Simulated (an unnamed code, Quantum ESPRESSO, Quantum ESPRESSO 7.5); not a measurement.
## 1T-SrBrI, 1 layer: biaxial strain by an ASE script

Wanted: deformation of the bands of 1T-SrBrI, 1 layer, driven from Python.

Calculated with Quantum ESPRESSO 7.5; plane-wave DFT, PBE, GBRV ultrasoft pseudopotentials (geometry by the unnamed code with PAW datasets; geometry under PBE).

## (1) Starting point

The cell holds 3 atoms: 1 I, 1 Sr and 1 Br. Cell: a = 4.390 Å, b = 4.390 Å, c = 18.790 Å, α = 90.0°, β = 90.0°, γ = 120.0°. It derives from SrBrI. Vacuum lies along c.

This sheet is a model structure: its symmetry is held, and its stability is not tested here.

## (2) Relaxation with the unnamed code

A relaxation in the unnamed code fixes the structure of this slab for the runs on it.

File input.yaml:

```yaml
crystal:
  lattice:
    - [4.390315, 0.0, 0.0]
    - [-2.1951575, 3.8021243206, 0.0]
    - [0.0, 0.0, 18.7904707193]
  atoms:
    - { symbol: I, position: [0.6666666667, 0.3333333333, 0.3991384842] }
    - { symbol: Sr, position: [0.0, 0.0, 0.5084496636] }
    - { symbol: Br, position: [0.3333333333, 0.6666666667, 0.6008615158] }
kpoints:
  mp_grid: { grid: [6, 6, 1] }
hamiltonian:
  xc: pbe
scf:
  occupations: { method: fermi_dirac, width: 0.05 }
  convergence: { dr2_threshold: 1.0e-08 }
efield:
  axis: 3
  dipole_correction: true
  ramp_position: 0.97
  ramp_width: 0.04
relax:
  f_tol: 0.01
  cell: { fix: [c, alpha, beta] }
output:
  write_potential: true
  write_density: true
  volumetric_format: npy
```

The run is started by

```
> dft run input.yaml --threads 4 --pin off --max-ram 8192MiB --backend cpu --events-out ev --progress --plain --runs-dir out
```

Numbers of over 12 decimals in the logs are rounded to 6 here.

The program printed:

```text
Warning: relax.cell: scf.convergence.dr2_threshold = 1e-8 eV is looser than the 3e-10 eV advised for a relaxation that steers and ends on the stress (1e-10 eV for each atom of the cell: 3). What an SCF threshold leaves in a stress goes as its square root, and in the free energy as the threshold itself, and one threshold admits the most on a small cell: [figures from the program's tests cut] Set scf.convergence.dr2_threshold to 3e-10 eV or tighter. The threshold is an SCF's pass mark: one that does not reach it within its budget of iterations ends unconverged, or closes short of it on a stop that the run arms, and scf.convergence.dr2_threshold's page says what that costs each kind of run
Engine: dft, aarch64-unknown-linux-gnu
Pseudopotentials: kind: paw
Pseudopotential: I, paw, valence charge 17, recommended cutoff 420 eV (normal), I.paw
Pseudopotential: Sr, paw, valence charge 10, recommended cutoff 420 eV (normal), Sr.paw
Pseudopotential: Br, paw, valence charge 7, recommended cutoff 420 eV (normal), Br.paw
Functional definition: PBE
  parameter kappa = 0.804
  parameter beta = 0.066725
  exchange = pbe_x(kappa = kappa, mu = beta*pi^2/3)
  correlation = pbe_c(beta = beta)
Crystal: 3 atoms, lattice volume = 313.660 Å³
Basis set: ecut = 420 eV, 6189 PW (Γ), exchange–correlation on 60×60×256 points (8 copies of the dense FFT grid, shifted against one another)
Bands: 21, of which v1, the nominal top of the filled ones, is band 17 counted from 1 (16 counted from 0)
Symmetry: 6 space group operations
Space group: P3m1 (ITA 156), of the structure as read, at distance tolerance 6.8e-5 Å
k-points: 7 of 36 (time reversal used)
Non-local potential: I, projectors of the file, l = 0: 2, l = 1: 2, l = 2: 2, l = 3: 2
Non-local potential: Sr, projectors of the file, l = 0: 3, l = 1: 2, l = 2: 2
Non-local potential: Br, projectors of the file, l = 0: 2, l = 1: 2, l = 2: 2
PAW form: soft (Blöchl's): semilocal exchange-correlation on the pseudo side does not see the compensation charge
PAW one-centre angular grid: I, 590 points (default); XC on 64 Gauss nodes
PAW one-centre angular grid: Sr, 110 points (default); XC on 64 Gauss nodes
PAW one-centre angular grid: Br, 110 points (default); XC on 64 Gauss nodes
Initial density: superposition of atomic densities (neutral atoms: chi_scale 0, normalization atom), corrected by the library's trained network
Initial wavefunctions: pseudopotential atomic-orbital guess
Functional: x = pbe(κ = 0.804, μ = 0.219515), c = pbe(β = 0.066725)
SCF iter   1: F=—  HF=-13845.953978 eV  |F-HF|=—  |Δ(HF+E_count)|=         —  Δρ=4.60e-4  dr2=3.83e-3  ethr=1.77e-3  p=0.010 e·Å  D=5.80e-3 V/Å  ΔV_dip=-0.11 eV  dr2_dipole=4.96e-5  V_vac-E_F(+/−)=4.62/4.73 eV  ⟨swp⟩=14.9  Hψ=1276  notcnv=0
efield: sawtooth ramp at fractional position 0.9700 (set: `efield.ramp_position`, or a place that a band, a saddle search or an elastic batch's reference lends), width 0.0400; the density the first Hamiltonian is built on has a dipole p = 0.010 e·Å; the dipole correction subtracts the counter field D = 5.80e-3 V/Å, which shifts the + side's vacuum level by -0.11 eV against the − side's; the planar-averaged density in the ramp window peaks in size at 2.4e-5 e/Å³
preconditioner: auto → Resta (q_TF=auto, 1.884 Å⁻¹)  ε∞=1.8  [insulator: Δε(μ)=3.816 eV  Ē_g=9.453 eV  σ=0.050 eV  W_gap=1.00  n_scr=40 (ndim 8)  ℏωp=8.4 eV  f_vac=0.616  D(μ)=0.00/eV (n_scr^D=0)  ε∞_Penn≈1.8  vacuum switching on, ρ_ref=6.5e-3 e/Å³]
SCF iter   2: F=—  HF=-13845.958466 eV  |F-HF|=—  |Δ(HF+E_count)|=   4.49e-3  Δρ=5.03e-4  dr2=3.00e-3  ethr=1.13e-5  p=0.005 e·Å  D=2.92e-3 V/Å  ΔV_dip=-0.05 eV  dr2_dipole=1.34e-10  V_vac-E_F(+/−)=4.74/4.80 eV  ⟨swp⟩=3.0  Hψ=372  notcnv=0
SCF iter   3: F=—  HF=-13845.957978 eV  |F-HF|=—  |Δ(HF+E_count)|=   4.88e-4  Δρ=2.62e-4  dr2=5.72e-4  ethr=8.82e-6  p=0.005 e·Å  D=3.00e-3 V/Å  ΔV_dip=-0.06 eV  dr2_dipole=1.46e-6  V_vac-E_F(+/−)=4.73/4.78 eV  ⟨swp⟩=2.0  Hψ=175  notcnv=0
SCF iter   4: F=—  HF=-13845.958167 eV  |F-HF|=—  |Δ(HF+E_count)|=   1.89e-4  Δρ=9.85e-5  dr2=6.57e-5  ethr=1.68e-6  p=0.007 e·Å  D=4.10e-3 V/Å  ΔV_dip=-0.08 eV  dr2_dipole=9.22e-6  V_vac-E_F(+/−)=4.72/4.79 eV  ⟨swp⟩=2.0  Hψ=193  notcnv=0
SCF iter   5: F=—  HF=-13845.958274 eV  |F-HF|=—  |Δ(HF+E_count)|=   1.07e-4  Δρ=7.73e-5  dr2=9.46e-5  ethr=1.93e-7  p=0.005 e·Å  D=3.15e-3 V/Å  ΔV_dip=-0.06 eV  dr2_dipole=5.28e-7  V_vac-E_F(+/−)=4.74/4.80 eV  ⟨swp⟩=3.1  Hψ=313  notcnv=0
SCF iter   6: F=—  HF=-13845.958253 eV  |F-HF|=—  |Δ(HF+E_count)|=   2.06e-5  Δρ=2.28e-5  dr2=7.72e-6  ethr=1.93e-7  p=0.006 e·Å  D=3.27e-3 V/Å  ΔV_dip=-0.06 eV  dr2_dipole=8.31e-8  V_vac-E_F(+/−)=4.74/4.80 eV  ⟨swp⟩=2.0  Hψ=188  notcnv=0
SCF iter   7: F=—  HF=-13845.958394 eV  |F-HF|=—  |Δ(HF+E_count)|=   1.41e-4  Δρ=7.56e-6  dr2=7.24e-7  ethr=2.27e-8  p=0.005 e·Å  D=3.16e-3 V/Å  ΔV_dip=-0.06 eV  dr2_dipole=1.01e-9  V_vac-E_F(+/−)=4.75/4.81 eV  ⟨swp⟩=2.0  Hψ=181  notcnv=0
SCF iter   8: F=—  HF=-13845.958394 eV  |F-HF|=—  |Δ(HF+E_count)|=   2.44e-8  Δρ=1.18e-6  dr2=1.31e-8  ethr=2.13e-9  p=0.005 e·Å  D=3.15e-3 V/Å  ΔV_dip=-0.06 eV  dr2_dipole=1.63e-10  V_vac-E_F(+/−)=4.75/4.81 eV  ⟨swp⟩=2.0  Hψ=190  notcnv=0
SCF iter   9: F=-13845.958394 eV  HF=-13845.958394 eV  |F-HF|=4.31e-10  |Δ(HF+E_count)|=   5.10e-9  Δρ=4.54e-7  dr2=5.29e-10  ethr=2.94e-11  p=0.005 e·Å  D=3.14e-3 V/Å  ΔV_dip=-0.06 eV  dr2_dipole=3.01e-12  V_vac-E_F(+/−)=4.75/4.81 eV  ⟨swp⟩=10.0  Hψ=1049  notcnv=0
SCF 1 converged in 9 iterations: F = -13845.958394 eV  dr2 = 5.29e-10
  greatest PAW one-centre occupation: 0.999 electrons in one spin orbital (limit 2), on the I atom at site 0 (counted from 0), in its partial waves of l = 2
relax step   1: F+E_penalty+E_count = -13845.95839426 eV  Δ(F+E_penalty+E_count) = +0.000e0 eV  max|allowed force component| = 2.208e-1 eV/Å  Δτ_max = 0.0000 Å  P = +0.364 GPa  Ω = 313.660 Å³  fix = [c, alpha, beta]  reactions: c -0.333 GPa  (9 SCF iters, accepted)
Crystal: 3 atoms, lattice volume = 334.023 Å³
Basis set: ecut = 420 eV, 6501 PW (Γ), exchange–correlation on 60×60×256 points (8 copies of the dense FFT grid, shifted against one another)
Initial density: handed on by an earlier stage of this run
Initial wavefunctions: those handed on with the density
iter 1 solved again at ethr=8.01e-5 eV; its pass at ethr=3.10e-3 eV (dr2=2.72e-2 eV) is discarded
[...]
relax step   4: F+E_penalty+E_count = -13846.08814364 eV  Δ(F+E_penalty+E_count) = -2.953e-3 eV  max|allowed force component| = 2.374e-2 eV/Å  Δτ_max = 0.0178 Å  P = +0.012 GPa  Ω = 360.326 Å³  energy of the carried Pulay correction = -9.071e-4 eV  fix = [c, alpha, beta]  reactions: c +0.011 GPa  (6 SCF iters, accepted)
[...]
relax step   5: F+E_penalty+E_count = -13846.08791630 eV  Δ(F+E_penalty+E_count) = +2.273e-4 eV  max|allowed force component| = 4.486e-2 eV/Å  Δτ_max = 0.0085 Å  P = -0.026 GPa  Ω = 361.141 Å³  energy of the carried Pulay correction = -9.218e-4 eV  fix = [c, alpha, beta]  (6 SCF iters, rejected (line search))
[...]
relax step   6: F+E_penalty+E_count = -13846.08820777 eV  Δ(F+E_penalty+E_count) = -6.413e-5 eV  max|allowed force component| = 6.726e-4 eV/Å  Δτ_max = 0.0029 Å  P = +0.001 GPa  Ω = 360.705 Å³  energy of the carried Pulay correction = -9.140e-4 eV  fix = [c, alpha, beta]  reactions: c +0.001 GPa  (6 SCF iters, accepted)
Basis set: ecut = 420 eV, 7065 PW (Γ), exchange–correlation on 64×64×256 points (8 copies of the dense FFT grid, shifted against one another)
Initial wavefunctions: pseudopotential atomic-orbital guess (no wavefunctions were taken with the density)
iter 1 solved again at ethr=4.72e-6 eV; its pass at ethr=3.10e-3 eV (dr2=1.60e-3 eV) is discarded
SCF iter   1: F=—  HF=-13846.060473 eV  |F-HF|=—  |Δ(HF+E_count)|=         —  Δρ=5.56e-4  dr2=4.49e-5  ethr=4.72e-6  p=0.034 e·Å  D=1.73e-2 V/Å  ΔV_dip=-0.32 eV  dr2_dipole=1.87e-6  V_vac-E_F(+/−)=4.47/4.79 eV  ⟨swp⟩=3.0  Hψ=1677  notcnv=0
efield: sawtooth ramp at fractional position 0.9700 (set: `efield.ramp_position`, or a place that a band, a saddle search or an elastic batch's reference lends), width 0.0400; the density the first Hamiltonian is built on has a dipole p = 0.034 e·Å; the dipole correction subtracts the counter field D = 1.73e-2 V/Å, which shifts the + side's vacuum level by -0.32 eV against the − side's; the planar-averaged density in the ramp window peaks in size at 5.6e-6 e/Å³
preconditioner: auto → Resta (q_TF=auto, 1.841 Å⁻¹)  ε∞=1.7  [insulator: Δε(μ)=4.451 eV  Ē_g=9.397 eV  σ=0.050 eV  W_gap=1.00  n_scr=52 (ndim 8)  ℏωp=7.8 eV  f_vac=0.642  D(μ)=0.00/eV (n_scr^D=0)  ε∞_Penn≈1.7  vacuum switching on, ρ_ref=6.4e-3 e/Å³]
SCF iter   2: F=—  HF=-13846.079915 eV  |F-HF|=—  |Δ(HF+E_count)|=   1.94e-2  Δρ=2.78e-4  dr2=1.06e-5  ethr=1.32e-7  p=0.035 e·Å  D=1.77e-2 V/Å  ΔV_dip=-0.33 eV  dr2_dipole=4.10e-7  V_vac-E_F(+/−)=4.47/4.80 eV  ⟨swp⟩=3.3  Hψ=280  notcnv=0
SCF iter   3: F=—  HF=-13846.086797 eV  |F-HF|=—  |Δ(HF+E_count)|=   6.88e-3  Δρ=1.24e-4  dr2=3.05e-6  ethr=3.11e-8  p=0.035 e·Å  D=1.75e-2 V/Å  ΔV_dip=-0.33 eV  dr2_dipole=2.37e-8  V_vac-E_F(+/−)=4.47/4.80 eV  ⟨swp⟩=3.6  Hψ=273  notcnv=0
SCF iter   4: F=—  HF=-13846.088932 eV  |F-HF|=—  |Δ(HF+E_count)|=   2.13e-3  Δρ=2.96e-5  dr2=7.48e-7  ethr=8.97e-9  p=0.035 e·Å  D=1.75e-2 V/Å  ΔV_dip=-0.33 eV  dr2_dipole=1.84e-7  V_vac-E_F(+/−)=4.47/4.79 eV  ⟨swp⟩=3.9  Hψ=313  notcnv=0
SCF iter   5: F=—  HF=-13846.089089 eV  |F-HF|=—  |Δ(HF+E_count)|=   1.58e-4  Δρ=3.92e-6  dr2=1.03e-7  ethr=2.20e-9  p=0.034 e·Å  D=1.73e-2 V/Å  ΔV_dip=-0.32 eV  dr2_dipole=1.83e-8  V_vac-E_F(+/−)=4.47/4.79 eV  ⟨swp⟩=3.0  Hψ=304  notcnv=0
SCF iter   6: F=-13846.089092 eV  HF=-13846.089092 eV  |F-HF|=1.96e-7  |Δ(HF+E_count)|=   2.83e-6  Δρ=9.84e-7  dr2=4.24e-9  ethr=2.94e-11  p=0.034 e·Å  D=1.73e-2 V/Å  ΔV_dip=-0.33 eV  dr2_dipole=3.80e-10  V_vac-E_F(+/−)=4.47/4.79 eV  ⟨swp⟩=11.3  Hψ=1275  notcnv=0
SCF 7 converged in 6 iterations: F = -13846.089092 eV  dr2 = 4.24e-9
relax step   7: F+E_penalty+E_count = -13846.08909242 eV  Δ(F+E_penalty+E_count) = -8.846e-4 eV  max|allowed force component| = 6.952e-4 eV/Å  Δτ_max = 0.0000 Å  P = +0.003 GPa  Ω = 360.705 Å³  fix = [c, alpha, beta]  reactions: c +0.000 GPa  stress off target by 4.40e-3 GPa on what of the cell is left free  SCF on the basis re-selected at this cell (its energy is not comparable with the rows above)  (6 SCF iters)
basis re-selected at this cell: Δ(F+E_penalty+E_count) = -8.846e-4 eV, ΔP = +0.002 GPa vs the last step (what re-selecting the basis moved, of the pressure what is left beyond the Pulay correction that the steps carried, after the strain that the cell walked since its last selection, with what the two solves' SCF thresholds leave and, on support functions, any second-order correction that the steps lacked; it is no measure of the basis error at this ecutwfc). The dense FFT grid was sized anew with the basis: this SCF ran on 32×32×128 points, the steps before it on 30×30×128, so part of this shift can come from that change (see relax.cell in the input reference). [rest of the remark cut]
WARN: The output density's exchange-correlation potential varies sharply where the density is thin. Do not read a vacuum level from v_tot or v_xc, or from such a field of the output density. On a cell that repeats whose density bears no net charge and no dipole along the vacuum's axis use v_es (v_loc + v_h of the components); under efield.dipole_correction with no amplitude use v_es + v_field, which holds any externa [...]
SCF converged after 6 iterations
Free energy (F): -13846.089092 eV
Harris-Foulkes:  -13846.089092 eV  (|F-HF|=1.96e-7)
Internal energy: -13846.089092 eV  (E = F + TS)
E sigma→0 (E₀):  -13846.089092 eV
Fermi energy:    -1.280909 eV
Dipole field:    D = 0.017283 V/Å  (p = 0.034451 e·Å, saw-weighted, corrected)
Work function:   Φ+ = 4.4667 eV   Φ− = 4.7915 eV
Levels:          The Fermi level and band energies are counted from a zero that moves with the ramp; work functions are not
--- Per-component energies (eV) ---
  E_band       = -767.973958
  E_kinetic    = 566.419112
  E_local      = -12334.453591  (includes V_loc(G=0)·N_el)
  E_nonlocal   = 181.888659
  E_hartree    = 5841.118980
  E_xc         = -565.970019
  E_vxc        = -394.195117  (∫ρ·V_xc dr)
  E_paw        = -9758.202315  (= ΣΔE_a)
  E_vpaw       = -470.026039  (= ΣTr[D̂ρ^β])
  E_aug_tail   = -0.000007  (compensation charges beyond the density's cutoff)
  E_efield     = 0.000298  (sawtooth field / dipole correction)
  E_vefield    = 0.153683  (∫n·V_field dr)
  E_ewald      = 2223.109790
  E_smearing   = -0.000000  (= −TS)
  E_closure    = 0.000000  (closes the sum)
  Σ components = -13846.089092   (vs F -13846.089092, Δ=0.00e0)
--- Forces (eV/Å), atoms counted from 1 ---
  atom   1  I      0.00000000     0.00000000    -0.00063266
  atom   2  Sr     0.00000000    -0.00000000     0.00069824
  atom   3  Br    -0.00000000    -0.00000000    -0.00005659
  max |Σ_I F_I| component: 8.99e-6 eV/Å
--- Stress (GPa, compression-positive) ---
        0.004397       0.000000      -0.000000
        0.000000       0.004397       0.000000
       -0.000000       0.000000       0.000465
  P = ⅓ Tr σ = 0.0031 GPa (0.031 kbar)
--- Band table (eV; the first three rows and the last of 7) ---
  k-point 0: bands = [... 13 lower, -4.8616, -3.8688, -3.5320, -3.5320, 0.9355, 1.8298, 1.8298, 2.0529]
  k-point 1: bands = [... 13 lower, -4.8518, -3.9584, -3.7379, -3.6239, 1.3387, 1.6870, 2.1250, 2.3063]
  k-point 2: bands = [... 13 lower, -4.8390, -4.3176, -3.8285, -3.7837, 1.1541, 2.3534, 2.5614, 2.7720]
  k-point 6: bands = [... 13 lower, -4.8480, -4.2719, -4.2145, -3.9606, 2.0477, 2.0762, 2.4215, 3.3049]
--- Relaxed structure (6 steps of the walk, 5 accepted, 1 SCFs on fresh bases) ---
  F+E_penalty+E_count = -13846.08909242 eV   max|allowed force component| = 6.952e-4 eV/Å   (the final SCF, on the basis selected at the relaxed cell)
  cell:  # Å, volume = 360.7045 Å³
    - [4.708056, 2.3517575989761564e-17, 0]
    - [-2.354028, 4.077296, 0]
    - [0, 0, 18.7904707193]
  atoms:
    - { symbol: I, position: [0.666667, 0.333333, 0.410132] }
    - { symbol: Sr, position: [2.9371605850643104e-19, 0, 0.509377] }
    - { symbol: Br, position: [0.333333, 0.666667, 0.588941] }
```

Elapsed: 8.4 s, on 4 threads of Arm Neoverse V2, shared host; peak memory 0.58 GiB; 31 s of CPU time.

Step by step:

```
step  energy less that of the first step (eV)  largest force component (eV/Å)  pressure (GPa)  volume (Å³)
   1                                   0.0000                          0.2208            0.36       313.66
   2                                  -0.0931                          0.0640            0.38       334.02
   3                                  -0.1268                          0.0570            0.12       353.47
   4                                  -0.1298                          0.0237            0.01       360.33
   5                                  -0.1295                          0.0449           -0.03       361.14
   6                                  -0.1298                          0.0007            0.00       360.70
  7*                                  -0.1307                          0.0007            0.00       360.70
```

Relaxation steps marked * repeat the geometry before them on a plane-wave basis chosen anew for their cell, so energy and pressure can jump there. Relaxation step 5 was tried and not accepted.

```
cell as run  before  after  change
      a (Å)   4.390  4.708  +7.2 %
      b (Å)   4.390  4.708  +7.2 %
```

The atoms that moved most (Å, along periodic axes as changes of fractional coordinates times the final cell, across vacuum about the mean position):

```
atom     dx     dy      dz  length
 Br3  0.000  0.000  -0.224   0.224
  I1  0.000  0.000   0.207   0.207
 Sr2  0.000  0.000   0.017   0.017
```

The relaxed structure:

```
I Sr Br
1.0
     4.70806    0.00000    0.00000
    -2.35403    4.07730    0.00000
     0.00000    0.00000   18.79047
I Sr Br
1 1 1
Direct
  0.66667 0.33333 0.41013
  0.00000 0.00000 0.50938
  0.33333 0.66667 0.58894
```

Numbers from this step:

```
free energy                                                      : -13846.0891 eV
Fermi energy                                                     : -1.281 eV
gap by band count                                                : 4.467 eV
symmetry operations                                              : 6
dipole along the normal                                          : 0.03445 e·Å
vacuum level at the upper face over a Fermi level inside the gap : 4.467 eV
vacuum level at the lower face over a Fermi level inside the gap : 4.791 eV
```

(Part 1 of 2 ends here.)

[Logs are printed without paths, hosts, clocks, repeated set-up lines and the standing remarks that a program may print on its own settings, such as how far it seeks lower states.]

[Hosts, paths, dates, database ids (printed as entryN), source tags and the programs' standing remarks are cut or masked in the printed files.]

[Maps of the electrostatic potential energy from the unnamed code leave out the sawtooth potential of an applied field or a dipole correction, so their vacuum need not be flat; planar profiles and work functions include it.]
